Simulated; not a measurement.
# H-capped C nanocrystal (octahedron) (34 atoms) in motion, part 2 of 3

Aim: follow H-capped C nanocrystal (octahedron) (34 atoms) for a short time with forces from DFT, then look at structure and electrons in the last frame.

Kohn-Sham DFT, RPBE+D4, PAW (set soft_2), plane waves.

So far. Step 2 (Single point at the start): The r.m.s. force component of 0.30 eV/Å sets the starting point.

## Step 3: Dynamics started at 600 K

A Nosé–Hoover thermostat steers the temperature while disturbing the dynamics little. The time step is 0.5 fs, short enough for the stretching of bonds to hydrogen.

File input.yaml:

```yaml
crystal:
  lattice:
    - [15.71737, 0.0, 0.0]
    - [0.0, 15.71737, 0.0]
    - [0.0, 0.0, 15.71737]
  atoms:
    [... the 34 atom lines of step 2 ...]
kpoints:
  mp_grid: { grid: [1, 1, 1] }
hamiltonian:
  xc: rpbe
  dispersion: d4
scf:
  occupations: { method: gaussian, width: 0.05 }
output:
  forces: true
md:
  timestep: 0.5
  n_steps: 400
  ensemble: nvt_nose_hoover
  temperature: 600
  initial_velocities: maxwell_boltzmann
  seed: 5033
```

Started as:

```sh
$ dft run input.yaml --threads 4 --pin off --max-ram 8192MiB --backend cpu --events-out ev --progress --plain --runs-dir out
```

Numbers of over 12 decimals in the logs are rounded to 6 here.

Log:

```text
Warning: md: disabling space-group detection — thermal motion breaks the input geometry's symmetry, so no spatial operation reduces the k-mesh or symmetrises the density; time reversal is kept, so that k and −k are solved as one point where they differ and the mesh holds both, and exact exchange and, on two spinor components, a DFT+U term hold to it where the run has them: [...]
[...]
Crystal: 34 atoms, lattice volume = 3882.752 Å³
Basis set: ecut = 420 eV, 75925 PW (Γ), exchange–correlation on 216×216×216 points (8 copies of the dense FFT grid, shifted against one another)
Bands: 72, of which v1, the nominal top of the filled ones, is band 38 counted from 1 (37 counted from 0)
Symmetry: 1 space group operations
k-points: 1
[...]
SCF iter   1: F=—  HF=-3860.460310 eV  |F-HF|=—  |Δ(HF+E_count)|=         —  Δρ=2.14e-3  dr2=3.82e-1  ethr=1.77e-3  ⟨swp⟩=11.0  Hψ=498  notcnv=0  defer=14
[...]
SCF iter   8: F=-3860.307206 eV  HF=-3860.307206 eV  |F-HF|=5.35e-8  |Δ(HF+E_count)|=   2.21e-7  Δρ=6.39e-7  dr2=6.84e-9  ethr=4.47e-11  ⟨swp⟩=4.0  Hψ=189  notcnv=0
SCF 1 converged in 8 iterations: F = -3860.307206 eV  dr2 = 6.84e-9
[...]
md step     0: t =     0.00 fs  T =   600.0 K  F+E_penalty+E_count = -3860.30720639 eV  E_kin = 2.559348 eV  conserved = -3857.74785841 eV  (8 SCF iters)
[... from here on, the SCF cycles and remarks between the steps are left out ...]
md step     1: t =     0.50 fs  T =   589.2 K  F+E_penalty+E_count = -3860.26009178 eV  E_kin = 2.513238 eV  conserved = -3857.74685376 eV  (7 SCF iters, 3 dispersion substeps)
md step     2: t =     1.00 fs  T =   554.6 K  F+E_penalty+E_count = -3860.11001407 eV  E_kin = 2.365610 eV  conserved = -3857.74440773 eV  (7 SCF iters, 3 dispersion substeps)
md step     3: t =     1.50 fs  T =   504.6 K  F+E_penalty+E_count = -3859.89383865 eV  E_kin = 2.152377 eV  conserved = -3857.74147645 eV  (7 SCF iters, 3 dispersion substeps)
md step     4: t =     2.00 fs  T =   449.5 K  F+E_penalty+E_count = -3859.65652392 eV  E_kin = 1.917545 eV  conserved = -3857.73902028 eV  (7 SCF iters, 3 dispersion substeps)
md step     5: t =     2.50 fs  T =   398.2 K  F+E_penalty+E_count = -3859.43629082 eV  E_kin = 1.698748 eV  conserved = -3857.73763023 eV  (4 SCF iters, 3 dispersion substeps)
md step     6: t =     3.00 fs  T =   355.9 K  F+E_penalty+E_count = -3859.25527124 eV  E_kin = 1.518083 eV  conserved = -3857.73734404 eV  (4 SCF iters, 3 dispersion substeps)
md step     7: t =     3.50 fs  T =   323.8 K  F+E_penalty+E_count = -3859.11852275 eV  E_kin = 1.380996 eV  conserved = -3857.73777221 eV  (4 SCF iters, 3 dispersion substeps)
md step     8: t =     4.00 fs  T =   300.4 K  F+E_penalty+E_count = -3859.01961271 eV  E_kin = 1.281534 eV  conserved = -3857.73843852 eV  (3 SCF iters, 3 dispersion substeps)
md step     9: t =     4.50 fs  T =   283.5 K  F+E_penalty+E_count = -3858.94773971 eV  E_kin = 1.209161 eV  conserved = -3857.73907617 eV  (3 SCF iters, 3 dispersion substeps)
md step    10: t =     5.00 fs  T =   270.3 K  F+E_penalty+E_count = -3858.89206010 eV  E_kin = 1.153037 eV  conserved = -3857.73968139 eV  (7 SCF iters, 3 dispersion substeps)
md step    11: t =     5.50 fs  T =   258.5 K  F+E_penalty+E_count = -3858.84230405 eV  E_kin = 1.102791 eV  conserved = -3857.74035730 eV  (3 SCF iters, 3 dispersion substeps)
md step    12: t =     6.00 fs  T =   245.6 K  F+E_penalty+E_count = -3858.78774350 eV  E_kin = 1.047683 eV  conserved = -3857.74111159 eV  (3 SCF iters, 3 dispersion substeps)
md step    13: t =     6.50 fs  T =   229.1 K  F+E_penalty+E_count = -3858.71751532 eV  E_kin = 0.977075 eV  conserved = -3857.74171660 eV  (3 SCF iters, 3 dispersion substeps)
md step    14: t =     7.00 fs  T =   207.3 K  F+E_penalty+E_count = -3858.62437033 eV  E_kin = 0.884178 eV  conserved = -3857.74170406 eV  (4 SCF iters, 3 dispersion substeps)
md step    15: t =     7.50 fs  T =   181.2 K  F+E_penalty+E_count = -3858.51161179 eV  E_kin = 0.772768 eV  conserved = -3857.74059272 eV  (4 SCF iters, 3 dispersion substeps)
md step    16: t =     8.00 fs  T =   155.5 K  F+E_penalty+E_count = -3858.39966176 eV  E_kin = 0.663310 eV  conserved = -3857.73833016 eV  (3 SCF iters, 3 dispersion substeps)
md step    17: t =     8.50 fs  T =   138.8 K  F+E_penalty+E_count = -3858.32572124 eV  E_kin = 0.592223 eV  conserved = -3857.73570169 eV  (3 SCF iters, 3 dispersion substeps)
md step    18: t =     9.00 fs  T =   140.5 K  F+E_penalty+E_count = -3858.33100787 eV  E_kin = 0.599251 eV  conserved = -3857.73419747 eV  (3 SCF iters, 3 dispersion substeps)
md step    19: t =     9.50 fs  T =   165.5 K  F+E_penalty+E_count = -3858.43833520 eV  E_kin = 0.705988 eV  conserved = -3857.73507161 eV  (4 SCF iters, 3 dispersion substeps)
md step    20: t =    10.00 fs  T =   210.7 K  F+E_penalty+E_count = -3858.63391635 eV  E_kin = 0.898751 eV  conserved = -3857.73826939 eV  (7 SCF iters, 3 dispersion substeps)
md step    21: t =    10.50 fs  T =   264.9 K  F+E_penalty+E_count = -3858.86851223 eV  E_kin = 1.129790 eV  conserved = -3857.74233791 eV  (4 SCF iters, 3 dispersion substeps)
md step    22: t =    11.00 fs  T =   313.6 K  F+E_penalty+E_count = -3859.07898539 eV  E_kin = 1.337800 eV  conserved = -3857.74545857 eV  (4 SCF iters, 3 dispersion substeps)
md step    23: t =    11.50 fs  T =   345.6 K  F+E_penalty+E_count = -3859.21566226 eV  E_kin = 1.474178 eV  conserved = -3857.74653976 eV  (4 SCF iters, 3 dispersion substeps)
md step    24: t =    12.00 fs  T =   356.3 K  F+E_penalty+E_count = -3859.25951187 eV  E_kin = 1.519882 eV  conserved = -3857.74555169 eV  (3 SCF iters, 3 dispersion substeps)
[...]
md step   393: t =   196.50 fs  T =   488.6 K  F+E_penalty+E_count = -3858.65154073 eV  E_kin = 2.084239 eV  conserved = -3857.73846125 eV  (4 SCF iters, 3 dispersion substeps)
md step   394: t =   197.00 fs  T =   473.3 K  F+E_penalty+E_count = -3858.57998781 eV  E_kin = 2.018725 eV  conserved = -3857.73675552 eV  (3 SCF iters, 3 dispersion substeps)
md step   395: t =   197.50 fs  T =   456.2 K  F+E_penalty+E_count = -3858.50160942 eV  E_kin = 1.945922 eV  conserved = -3857.73536580 eV  (3 SCF iters, 3 dispersion substeps)
md step   396: t =   198.00 fs  T =   441.9 K  F+E_penalty+E_count = -3858.43582840 eV  E_kin = 1.884875 eV  conserved = -3857.73467898 eV  (4 SCF iters, 3 dispersion substeps)
md step   397: t =   198.50 fs  T =   432.6 K  F+E_penalty+E_count = -3858.39234141 eV  E_kin = 1.845285 eV  conserved = -3857.73472782 eV  (3 SCF iters, 3 dispersion substeps)
md step   398: t =   199.00 fs  T =   428.2 K  F+E_penalty+E_count = -3858.37024744 eV  E_kin = 1.826520 eV  conserved = -3857.73528890 eV  (3 SCF iters, 3 dispersion substeps)
md step   399: t =   199.50 fs  T =   426.8 K  F+E_penalty+E_count = -3858.36122759 eV  E_kin = 1.820647 eV  conserved = -3857.73601131 eV  (4 SCF iters, 3 dispersion substeps)
md step   400: t =   200.00 fs  T =   426.1 K  F+E_penalty+E_count = -3858.35480540 eV  E_kin = 1.817543 eV  conserved = -3857.73655978 eV  (8 SCF iters, 3 dispersion substeps)
SCF converged after 8 iterations
Free energy (F): -3858.354805 eV
[...]
Internal energy: -3858.354805 eV  (E = F + TS)
E sigma→0 (E₀):  -3858.354805 eV
Fermi energy:    -2.974028 eV
[...]
--- Forces (eV/Å), atoms counted from 1 ---
  atom   1  C      0.96338774    -0.23174442     1.15705790
  atom   2  C      1.12747291    -0.50742376     0.90624375
  atom   3  C     -1.39057640    -0.15094273     0.29617504
  atom   4  C     -1.45545703    -0.35292002    -0.02990099
  atom   5  C     -1.22343603    -0.79751258     0.01007275
  atom   6  C     -3.25364134     0.72881051    -2.58342265
  atom   7  C      0.76289142     0.62849784    -0.03374480
  atom   8  C      3.33971787    -1.12186685     0.30930596
  atom   9  C      1.23055921    -0.47233030     0.03072319
  atom  10  C     -0.08583277     0.78875867    -0.16650916
  atom  11  C     -0.48796278    -1.69507235    -0.77396854
  atom  12  C      1.43818766     0.39973491     1.23848733
  atom  13  C     -0.53235865    -0.18184995     3.71030868
  atom  14  C     -1.28016367    -0.81078200    -1.06891156
[...]
atom  33  H      0.00385887     0.02304007    -0.92948290
  atom  34  H      0.04479321     0.55317741     0.62424100
  max |Σ_I F_I| component: 2.14e-5 eV/Å
--- MD trajectory: 400 steps, t = 0.0 → 200.0 fs ---
  final state: T = 426.1 K   F+E_penalty+E_count = -3858.35480540 eV   E_kin = 1.817543 eV
  conserved energy: peak-to-peak 1.397e-2 eV (4.108e-4 eV/atom) over 200.0 fs
```

It took 25 min on 4 threads of Arm Neoverse V2, shared host; peak memory 1.9 GiB; 1.6 h of CPU time.

The program notes that it switched symmetry off.

The trajectory, sampled:

```csv
time (fs),T (K),potential (meV/atom),conserved (meV/atom)
0.0,600,0.0,0.00
13.5,310,36.9,0.27
26.5,241,46.6,0.30
40.0,333,36.7,0.20
53.5,362,35.5,0.18
66.5,278,49.1,0.38
80.0,412,35.3,0.12
93.5,339,47.4,0.29
106.5,354,48.0,0.35
120.0,352,50.6,0.28
133.5,447,41.1,0.22
146.5,436,44.6,0.29
160.0,413,49.9,0.27
173.5,408,53.5,0.29
186.5,369,61.4,0.41
200.0,426,57.4,0.33
```

Mean square displacement from the first frame to the last: C 0.088 Å², H 0.19 Å².

Positions (Å) and forces (eV/Å) at 200.0 fs:

```xyz
34
Lattice="15.717 0.000 0.000 0.000 15.717 0.000 0.000 0.000 15.717" Properties=species:S:1:pos:R:3:forces:R:3 pbc="T T T"
C     6.299    6.451    6.829    0.963   -0.232    1.157
C     5.537    7.392    7.767    1.127   -0.507    0.906
C     6.585    8.345    8.420   -1.391   -0.151    0.296
C     7.401    5.578    7.666   -1.456   -0.353   -0.030
C     8.358    6.633    8.274   -1.223   -0.797    0.010
C     7.104    7.277    5.813   -3.254    0.729   -2.583
C     8.043    8.254    6.427    0.763    0.628   -0.034
C     7.493    7.556    9.269    3.340   -1.122    0.309
C     8.606    8.384    9.991    1.231   -0.472    0.031
C     7.398    9.189    7.428   -0.086    0.789   -0.167
C     8.494   10.119    8.138   -0.488   -1.695   -0.774
C     9.063    7.433    7.155    1.438    0.400    1.238
C    10.163    8.230    7.870   -0.532   -0.182    3.710
C     9.457    9.210    8.959   -1.280   -0.811   -1.069
H     5.601    5.856    6.265   -0.294   -0.802   -0.194
H     4.954    6.847    8.584    0.691    0.487   -0.852
H     4.870    8.074    7.283   -0.904    0.172   -0.925
H     5.914    8.929    9.020   -0.063    1.214    0.790
H     7.878    4.905    6.903   -0.026    0.385    0.634
H     6.939    4.876    8.505    0.606    1.377   -1.520
H     9.120    6.197    8.912    0.269   -0.579    0.046
H     6.244    7.911    5.149    2.022   -1.477    1.310
H     7.585    6.554    5.104   -0.060    0.668    0.277
H     8.549    8.888    5.685   -0.023   -0.139   -0.304
H     7.058    6.859   10.033   -0.238    0.552   -0.627
H     9.331    7.639   10.474   -0.879    0.755   -0.274
H     8.211    9.018   10.803   -0.020    0.084   -0.190
H     6.706    9.865    6.884    0.078   -0.138    0.127
H     7.835   10.848    8.579    0.269    0.639    1.212
H     9.108   10.631    7.394   -0.123    0.186   -0.445
H     9.579    6.827    6.427    0.056   -0.989   -0.319
H    10.741    7.515    8.595   -0.562    0.803   -1.440
H    10.914    8.837    7.378    0.004    0.023   -0.929
H    10.302    9.728    9.392    0.045    0.553    0.624
```

The mean square displacement by time lag:

```csv
time lag (fs),C (Å²),H (Å²)
0.5,2.2e-5,2.2e-4
4.5,0.00161,0.0145
8.5,0.00469,0.0334
12.5,0.00807,0.0508
17.0,0.0110,0.0643
21.0,0.0123,0.0574
25.0,0.0129,0.0498
29.5,0.0135,0.0481
33.5,0.0140,0.0485
37.5,0.0148,0.0605
41.5,0.0155,0.0708
46.0,0.0164,0.0737
50.0,0.0179,0.0789
54.0,0.0195,0.0774
58.5,0.0214,0.0755
62.5,0.0225,0.0782
66.5,0.0227,0.0737
70.5,0.0227,0.0723
75.0,0.0229,0.0736
79.0,0.0236,0.0703
83.0,0.0248,0.0736
87.5,0.0257,0.0755
91.5,0.0259,0.0741
95.5,0.0258,0.0793
100.0,0.0259,0.0816
```

The drift taken off is the plain mean over atoms, not the centre of mass, so with hydrogen in the cell the heavy atoms' values at short lags are too large.

Over the second half of 200 fs the temperature averages 412 K with swings of 52 K r.m.s. The conserved energy stays within 0.41 meV/atom, peak to peak. From first frame to last H has the largest mean square displacement, 0.19 Å² at the end; the farthest move is 0.65 Å. The mean temperature of 412 K lies well off the 600 K of the input, so the thermostat hasn't yet brought the run to equilibrium. The run spans 0.20 ps, too short for its means to be equilibrium values.

## Step 4: Structure statistics late in the run

The g(r) is a mean over the second half; what follows it is taken at the last frame.

Bonds before and after, by the cutoffs listed below:

```csv
pair,bonds before,bonds after,mean before (Å),mean after (Å),spread before (Å),spread after (Å)
H-C,20,20,1.089,1.115,0.001,0.046
C-C,18,18,1.546,1.552,0.002,0.044
```

Mean of 14 frames; normalised to the volume that the atoms fill. g(r), total and by pair (bins of 0.1 Å):

```csv
r (Å),total,H-H,H-C,C-C
0.85,0.00,0.00,0.00,0.00
0.95,0.05,0.00,0.10,0.00
1.05,4.86,0.00,10.00,0.00
1.15,5.95,0.00,12.30,0.00
1.25,0.16,0.00,0.33,0.00
1.35,0.00,0.00,0.00,0.00
1.45,0.78,0.00,0.00,4.60
1.55,3.79,0.00,0.00,22.40
1.65,0.65,0.36,0.00,3.11
1.75,0.67,1.94,0.00,0.00
1.85,0.39,1.12,0.00,0.00
1.95,0.15,0.26,0.13,0.00
2.05,0.92,0.10,1.83,0.00
2.15,3.43,0.24,6.90,0.00
2.25,2.48,0.66,4.65,0.00
2.35,1.13,2.26,0.62,0.30
2.45,2.27,3.67,0.03,5.82
2.55,3.45,3.99,0.52,10.70
2.65,1.80,2.46,1.30,1.89
2.75,1.38,0.91,2.19,0.04
2.85,1.28,0.40,1.68,1.94
2.95,1.26,0.10,0.68,5.29
3.05,0.47,0.03,0.20,2.12
3.15,0.13,0.01,0.19,0.17
3.25,0.31,0.00,0.64,0.00
3.35,0.69,0.00,1.42,0.00
3.45,1.53,0.02,3.05,0.24
3.55,1.30,0.32,2.09,1.06
3.65,0.48,0.66,0.33,0.56
3.75,0.37,0.93,0.08,0.08
3.85,0.86,0.98,0.80,0.79
3.95,1.01,0.53,1.49,0.64
4.05,0.72,0.65,0.99,0.09
4.15,0.56,0.81,0.57,0.00
4.25,0.71,1.11,0.62,0.12
4.35,0.81,1.13,0.66,0.58
4.45,0.39,0.49,0.28,0.49
4.55,0.14,0.14,0.12,0.23
4.65,0.26,0.15,0.29,0.41
4.75,0.25,0.30,0.26,0.14
4.85,0.28,0.53,0.19,0.00
4.95,0.44,0.92,0.26,0.00
5.05,0.38,0.82,0.20,0.00
5.15,0.19,0.34,0.14,0.00
```

Bonds by pair of elements; cutoffs follow the first minimum of g(r), held within bounds set by covalent radii, and pairs that aren't listed don't count as bonded:

```csv
pair A-B,cutoff (Å),bonds,mean length (Å),spread (Å),shortest (Å),B about A,A about B
H-C,1.34,20,1.11,0.046,1.07,1,1.43
C-C,1.85,18,1.55,0.044,1.47,2.57,2.57
```

How many atoms have how many bonded neighbours:

```csv
element,mean,1,4
C,4,0,14
H,1,20,0
```

Bond angles, per cent of each kind in bins of 5°:

```csv
angle (°),C-C-H,C-C-C
95–100,6.2,0.0
100–105,8.3,6.7
105–110,43.8,53.3
110–115,33.3,36.7
115–120,4.2,3.3
120–125,2.1,0.0
125–130,2.1,0.0
```

Bond angles (no mean is given where the spread exceeds 20°):

```csv
angle,count,mean (°),spread (°)
C-C-H,48,110,5.5
C-C-C,30,109,3.4
H-C-H,6,107,0.6
```

By these cutoffs all C atoms have 4 and all H atoms have 1 bonded neighbour. The C-C-H angle averages 110° with a spread of 6°.

(Part 2 of 3 ends here.)

[Logs are printed without paths, hosts, clocks, repeated set-up lines and the standing remarks that a program may print on its own settings, such as how far it seeks lower states.]

[Hosts, paths, dates, database ids (printed as entryN), source tags and the programs' standing remarks are cut or masked in the printed files.]
